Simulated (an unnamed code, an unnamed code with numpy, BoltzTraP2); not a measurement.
```xyz
4
Lattice="2.100 1.212 6.934 -2.100 1.212 6.934 0.000 -2.425 6.934" Properties=species:S:1:pos:R:3 pbc="T T T" subject="What limits the mobility in Ca2TeS (invented, started as alpha-NaFeO2)" method="DFT PBEsol, scalar-relativistic, plane waves, PAW" program="unnamed code and the unnamed code with numpy post-processing" settings_of_one_run="cutoff 420 eV, 9×9×9 k-mesh, fixed occupations" cost="3 runs, 9.4 min in all on 2 threads of Arm Neoverse V1, shared host (the runs of this entry)" notes="The structure was built from a prototype and need not be the compound’s stable phase. The continuum model cannot tell whether a carrier traps itself on a few atoms, as holes do in many halides and oxides. Two models stand side by side: the polaron model dresses the carrier and counts polar modes alone, while the relaxation-time model keeps the bare mass and adds acoustic and impurity scattering, so their mobilities need not agree. Hellwarth’s formula also reads low where kT is well under the phonon energy, by about 3kT/2ħω. These are closed-form models on parabolic, isotropic bands, good for trends. They leave out intervalley, optical deformation and piezoelectric scattering, so where polar coupling is weak the mobilities can be several times too high, for holes up to ten times. Semilocal functionals usually give gaps that are too small, and light masses that are too light along with them. Spin–orbit coupling is left out, which can shift and split bands of the heavier elements. The structure was built on a prototype and is not known to exist; its stability against other structures was not tested." electron_polaron="α = 1.1, binding 38.4 meV, Hellwarth mobility (polar modes) 74.5 cm²/Vs at 300 K" hole_polaron="α = 1.24, binding 43.3 meV, Hellwarth mobility (polar modes) 40.1 cm²/Vs at 300 K" electron_mobility_model_300_k_1e17_cm_minus3="98.8 cm²/Vs" hole_mobility_model_300_k_1e17_cm_minus3="55.6 cm²/Vs" electron_hydrogenic_level="30.7 meV, effective-mass donor or acceptor, conductivity mass and static constant" electron_bohr_radius="18.4 Å" hole_hydrogenic_level="49.3 meV, effective-mass donor or acceptor, conductivity mass and static constant" hole_bohr_radius="11.5 Å" froehlich_estimate_of_the_gap_shift="-80.1 meV, zero-point, weak-coupling estimate" wannier_exciton_binding="77.9, 18.9 meV, with eps_inf and with eps_static"
S     2.100    1.212    6.934
Te    0.000    0.000   10.402
Ca    0.000    0.000    5.380
Ca    0.000    0.000   15.424
```

[Launcher and loader lines and one remark on files are left out of these logs.]

[Logs are printed without paths, hosts, clocks, repeated set-up lines and the standing remarks that a program may print on its own settings, such as how far it seeks lower states.]

[Hosts, paths, dates, database ids (printed as entryN), source tags and the programs' standing remarks are cut or masked in the printed files.]
